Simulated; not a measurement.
The crystal is GaN (honeycomb monolayer).

The cell holds 2 atoms: 1 Ga and 1 N. Cell: a = 3.207 Å, b = 3.207 Å, c = 23.200 Å, α = 90.0°, β = 90.0°, γ = 120.0°. Vacuum lies along c.

```xyz
2
Lattice="3.2066 0.0000 0.0000 -1.6033 2.7770 0.0000 0.0000 0.0000 23.2000" Properties=species:S:1:pos:R:3
Ga    0.0000    1.8513   11.6000
N     1.6033    0.9257   11.6000
```

The structure was relaxed with PBE-D3(BJ). The runs that relaxed it are not among those shown.

Gaps computed with an electronic-structure code without a self-energy: PBE 2.19 eV and PBE+SOC 2.18 eV.

**Question.** What gap should G0W0 on PBE give (6×6×1 mesh, 245 empty bands, screening to 65 eV, PAW set soft_1 files)?

About 4.10 eV: on its mesh the run moves the gap from 2.18 eV by +1.91 eV. Bands and cutoff are finite, so the gap is not at the basis limit. The miss can reach some tenths of an eV and take either sign; the mesh is an error of its own. The mesh in the plane is coarse for a sheet; gap and any exciton binding can still move on denser ones. The many-body steps are scalar-relativistic: spin-orbit coupling is not in them.

What the underlying runs cost (GaN, 2 atoms, cutoff 420 eV), all on 4 threads of Arm Neoverse V2, shared host:

| run | level | k-mesh | empty bands | screening cutoff | frequencies | wall time |
| --- | --- | --- | --- | --- | --- | --- |
| SCF and bands | PBE | 9×9×1 | – | – | – | 1.8 s |
| G0W0 | PBE | 6×6×1 | 245 | 65 eV | contour deformation | 30 s |
| SCF and bands | PBE, spin-orbit | 9×9×1 | – | – | – | 5 s |

[Paths, hosts, dates, memory and timing lines, banners, echoed tables and standing remarks are left out of the program output.]

[Logs are printed without paths, hosts, clocks, repeated set-up lines and the standing remarks that a program may print on its own settings, such as how far it seeks lower states.]

[Runs of the session that timed out or met a known fault of the program may be left out.]

[Cells called generated may have been cut or substituted from an entry of the Crystallography Open Database or the Materials Project.]

[Hosts, paths, dates, database ids (printed as entryN), source tags and the programs' standing remarks are cut or masked in the printed files.]
